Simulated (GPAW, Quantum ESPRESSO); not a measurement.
# Core-hole calculation of the Ag L₃ edge in Ag (Silver, Fm-3m), part 3 of 4

Aim: the Ag L₃ edge of Ag (Silver, Fm-3m) by two routes, a Lanczos recursion (XSpectra) and a sum over empty bands (GPAW), to see which features are robust.

Quantum ESPRESSO 7.5 and GPAW 26.7.0; core-hole supercells, plane-wave PAW PBE.

So far. Step 7 (Spectrum with XCH, Ag atom 1 (Quantum ESPRESSO)): Main maxima below 30 eV (height): 9.6 eV (1.17), 16.4 eV (1.32), 23.2 eV (1.49) and 25.6 eV (1.55).  Step 8 (Ground state of the crystal (GPAW)): The mesh shows no gap, so the system is treated as a metal and the core electron is put at the Fermi level (neutral cell).

### Step 9. Spectrum without a core hole, Ag atom 1 (GPAW)

Level of this step: X-ray absorption from dipole matrix elements to empty bands, plane-wave PAW PBE (GPAW).

Without a hole the spectrum is the empty density of states of the right symmetry on the absorber, weighted by matrix elements. It needs only the small cell and serves as the baseline. The data set with a hole of occupation 0 only carries the core orbital.

Contents of xas.py:

```python
import numpy as np
from ase import Atoms
from ase.parallel import parprint, paropen
from gpaw import GPAW, PW, FermiDirac, Mixer, MixerDif, setup_paths
from gpaw.test import gen
setup_paths.insert(0, '.')
gen('Ag', name='nch2p', xcname='PBE', corehole=(2, 1, 0), write_xml=True)
from gpaw.mpi import world
world.barrier()

atoms = Atoms('Ag',
    cell=[[0, 2.04275, 2.04275],
     [2.04275, 0, 2.04275],
     [2.04275, 2.04275, 0]],
    scaled_positions=[[0, 0, 0]],
    pbc=True)
atoms.calc = calc = GPAW(legacy_gpaw=True, mode=PW(500), xc='PBE', setups={0: 'nch2p'},
    kpts={'size': (14, 14, 14), 'gamma': True}, occupations=FermiDirac(0.1),
    charge=0, mixer=Mixer(0.1, 5, 50), maxiter=150,
    convergence={'density': 0.0001}, txt='scf.txt')
energy = atoms.get_potential_energy() + calc.get_reference_energy()
ef = calc.get_fermi_level()
out = dict(energy=energy, fermi=ef, forces=atoms.get_forces().tolist())
parprint(f'all-electron energy {energy:.4f} eV, Fermi level {ef:.4f} eV')
ev = np.array([[calc.get_eigenvalues(k, s) for k in range(len(calc.get_ibz_k_points()))] for s in range(calc.get_number_of_spins())])
out['homo'], out['lumo'], out['counts'] = ev[ev < ef].max(), ev[ev > ef].min(), sorted(set((ev < ef).sum((0, 2)).tolist()))
out['filled'] = (ev[:, 0] < ef).sum(1).tolist()

from ase.units import Ha
from gpaw.xas import dipole_matrix_elements
nb = int(calc.get_number_of_electrons() / 2) + 14
top = nb
nscf = calc.fixed_density(kpts={'size': (13, 13, 13), 'gamma': True},
    convergence={'eigenstates': 1.0}, txt='nscf.txt')
nscf.diagonalize_full_hamiltonian(nbands=nb)
cell = atoms.cell.array
ops = [cell.T @ U.T @ np.linalg.inv(cell.T) for U in nscf.wfs.kd.symmetry.op_scc]
E = np.arange(-25, 34, 0.1)
fwhm = np.interp(E, [4, 25], [2.4, 3.5])
Y, X, zero, highest = 0, 0, 1e9, 1e9
for spin in range(nscf.get_number_of_spins()):
    wfs = nscf.wfs
    A = dipole_matrix_elements(wfs.setups[0])
    eps = np.zeros((wfs.kd.nibzkpts, nb))
    d = np.zeros((3, A.shape[1], wfs.kd.nibzkpts, nb), complex)
    for kpt in wfs.kpt_u:
        if kpt.s == spin and 0 in kpt.P_ani:
            eps[kpt.k] = kpt.eps_n * Ha
            d[:, :, kpt.k] = (kpt.weight * wfs.nspins / 2) ** 0.5 * np.inner(A, kpt.P_ani[0])
    world.sum(eps)
    world.sum(d)
    T = np.einsum('amkn,bmkn->abkn', d, d.conj()).real
    T = sum(np.einsum('ai,ijkn,bj->abkn', R, T, R) for R in ops) / len(ops)
    empty = eps > ef
    zero, highest = min(zero, eps[empty].min()), min(highest, eps[:, top - 1].min())
    lines = [(eps, T, empty)] if spin == 0 else lines + [(eps, T, empty)]
for eps, T, empty in lines:
    f = np.einsum('aakn->akn', T).reshape(3, -1)
    x = eps.ravel() - zero
    w = np.interp(x, E, fwhm) / 2.35482
    g = np.exp(-0.5 * ((E[:, None] - x) / w) ** 2) / (w * (2 * np.pi) ** 0.5)
    Y = Y + (f * empty.ravel()) @ g.T
    X = X + (f * ~empty.ravel()) @ g.T
out.update(E=E.round(2).tolist(), xas=Y.tolist(), xes=X.tolist(), zero=zero, valid=highest - zero, nk=len(eps), nb=nb)
for i in range(0, len(E), 10):
    parprint(f'{E[i]:7.2f}', *(f'{v:10.3e}' for v in Y[:, i]))
import json
with paropen('out.json', 'w') as f:
    json.dump(out, f)
```

The run is started by

```console
$ OMP_NUM_THREADS=1 mpirun -n 4 gpaw python xas.py
```

Numbers of over 12 decimals in the logs are rounded to 6 here.

Output:

```text
Input parameters:
  convergence: {density: 0.0001}
  kpts: {gamma: True,
         size: (14, 14, 14)}
  maxiter: 150
  mixer: {backend: pulay,
          beta: 0.1,
          method: separate,
          nmaxold: 5,
          weight: 50}
  mode: {ecut: 500.0,
         name: pw}
  occupations: {fixmagmom: False,
                name: fermi-dirac,
                width: 0.1}
  setups: {0: nch2p}
  xc: PBE

Initialize ...

[...]
*d    :     0.726381
--------------------------------

Diagonalizing with gridspacing h=0.050

state   all-electron     PAW
-------------------------------
5s:      -0.161719    -0.161848
4p:      -2.152673    -2.153187
4d:      -0.273619    -0.274436
*f:                    0.069174
-------------------------------
all-electron energy -144600.6806 eV, Fermi level 8.2180 eV
[...]
32.00  3.752e-06  3.752e-06  3.752e-06
  33.00  3.786e-06  3.786e-06  3.786e-06
[key lines of the parts left out:]
Converged after 9 iterations.
Dipole moment: (-0.000000, 0.000000, 0.000000) |e|*Ang
Free energy:     -2.857471
Fermi level: 8.21795
```

The Ag L₃ spectrum, Ag atom 1, no core hole (energy from the lowest empty level; intensity scaled to a mean of 1 over the first 20 eV):

```tsv
E (eV)	intensity
-2.00	0.03
-1.25	0.13
-0.50	0.35
0.25	0.62
1.00	0.77
1.75	0.79
2.50	0.78
3.25	0.83
4.00	0.92
4.75	0.96
5.50	0.95
6.25	0.96
7.00	1.03
7.75	1.10
8.50	1.14
9.25	1.15
10.00	1.15
10.75	1.14
11.50	1.12
12.25	1.09
13.00	1.05
13.75	0.99
14.50	0.95
15.25	0.96
16.00	1.03
16.75	1.14
17.50	1.20
18.25	1.14
19.00	0.99
19.75	0.84
20.50	0.76
21.25	0.80
22.00	0.95
22.75	1.15
23.50	1.32
24.25	1.42
25.00	1.45
25.75	1.42
26.50	1.36
27.25	1.25
28.00	1.13
28.75	1.03
29.50	0.99
30.25	0.98
31.00	1.00
31.75	1.02
```

Main maxima below 30 eV (height): 9.4 eV (1.15), 17.6 eV (1.20) and 25.0 eV (1.45). 

The same matrix elements for filled bands give the Ag L₃ emission of Ag atom 1 (ground-state approximation; energy from the lowest empty level, largest value 1):

```tsv
E (eV)	emission
-24.00	0.00
-23.25	0.00
-22.50	0.00
-21.75	0.00
-21.00	0.00
-20.25	0.00
-19.50	0.00
-18.75	0.00
-18.00	0.00
-17.25	0.00
-16.50	0.00
-15.75	0.00
-15.00	0.00
-14.25	0.00
-13.50	0.00
-12.75	0.00
-12.00	0.00
-11.25	0.00
-10.50	0.00
-9.75	0.00
-9.00	0.00
-8.25	0.02
-7.50	0.09
-6.75	0.25
-6.00	0.52
-5.25	0.79
-4.50	0.97
-3.75	0.98
-3.00	0.77
-2.25	0.45
-1.50	0.20
-0.75	0.07
0.00	0.03
0.75	0.01
1.50	0.00
2.25	0.00
3.00	0.00
```

Emission maxima: -4.2 eV (1.00).

### Step 10. Reference energy of the supercell (GPAW)

Total energies of two programs can't be mixed, so the cell and mesh of GPAW's hole run get a reference energy of their own.

Contents of scf.py:

```python
import numpy as np
from ase import Atoms
from ase.parallel import parprint, paropen
from gpaw import GPAW, PW, FermiDirac, Mixer, MixerDif, setup_paths
from gpaw.test import gen
setup_paths.insert(0, '.')
gen('Ag', name='nch2p', xcname='PBE', corehole=(2, 1, 0), write_xml=True)
from gpaw.mpi import world
world.barrier()

atoms = Atoms('Ag8',
    cell=[[0, 4.0855, 4.0855],
     [4.0855, 0, 4.0855],
     [4.0855, 4.0855, 0]],
    scaled_positions=[[0, 0, 0],
     [0, 0, 0.5],
     [0, 0.5, 0],
     [0.5, 0, 0],
     [0, 0.5, 0.5],
     [0.5, 0, 0.5],
     [0.5, 0.5, 0],
     [0.5, 0.5, 0.5]],
    pbc=True)
atoms.calc = calc = GPAW(legacy_gpaw=True, mode=PW(500), xc='PBE', setups={0: 'nch2p'},
    kpts={'size': (5, 5, 5), 'gamma': True}, occupations=FermiDirac(0.1),
    charge=0, mixer=Mixer(0.1, 5, 50), maxiter=150,
    convergence={'density': 0.0001}, txt='scf.txt')
energy = atoms.get_potential_energy() + calc.get_reference_energy()
ef = calc.get_fermi_level()
out = dict(energy=energy, fermi=ef, forces=atoms.get_forces().tolist())
parprint(f'all-electron energy {energy:.4f} eV, Fermi level {ef:.4f} eV')
ev = np.array([[calc.get_eigenvalues(k, s) for k in range(len(calc.get_ibz_k_points()))] for s in range(calc.get_number_of_spins())])
out['homo'], out['lumo'], out['counts'] = ev[ev < ef].max(), ev[ev > ef].min(), sorted(set((ev < ef).sum((0, 2)).tolist()))
out['filled'] = (ev[:, 0] < ef).sum(1).tolist()
import json
with paropen('out.json', 'w') as f:
    json.dump(out, f)
```

The run is started by

```console
$ OMP_NUM_THREADS=1 mpirun -n 4 gpaw python scf.py
```

Output:

```text
Input parameters:
  convergence: {density: 0.0001}
  kpts: {gamma: True,
         size: (5, 5, 5)}
  maxiter: 150
  mixer: {backend: pulay,
          beta: 0.1,
          method: separate,
          nmaxold: 5,
          weight: 50}
  mode: {ecut: 500.0,
         name: pw}
  occupations: {fixmagmom: False,
                name: fermi-dirac,
                width: 0.1}
  setups: {0: nch2p}
  xc: PBE

Initialize ...

[...]
*s    :     0.838281
4p(6) :    -2.152673     0.097467
5p(0) :    -0.027117     1.000444
4d(10):    -0.273619     0.444645
*d    :     0.726381
--------------------------------

Diagonalizing with gridspacing h=0.050

state   all-electron     PAW
-------------------------------
5s:      -0.161719    -0.161848
4p:      -2.152673    -2.153187
4d:      -0.273619    -0.274436
*f:                    0.069174
-------------------------------
all-electron energy -1156805.3295 eV, Fermi level 8.2080 eV
[key lines of the parts left out:]
Converged after 10 iterations.
Dipole moment: (-0.000000, -0.000000, -0.000000) |e|*Ang
Free energy:    -22.766973
Fermi level: 8.20796
```

Reference energy: -1156805.329 eV with the cores included.

(Part 3 of 4 ends here.)

[Banner, clock and machine lines of the logs are left out without a mark of their own.]

[Logs are printed without paths, hosts, clocks, repeated set-up lines and the standing remarks that a program may print on its own settings, such as how far it seeks lower states.]

[Hosts, paths, dates, database ids (printed as entryN), source tags and the programs' standing remarks are cut or masked in the printed files.]

[Lists of maxima count a maximum above −3 eV only where it reaches 4 % of the highest in the window and stands out from its surroundings by 2 % of it (1.5 % where it reaches 55 %); shoulders and weaker maxima are passed over, and of the rest the first, up to two pre-edge ones and the few strongest are named.]
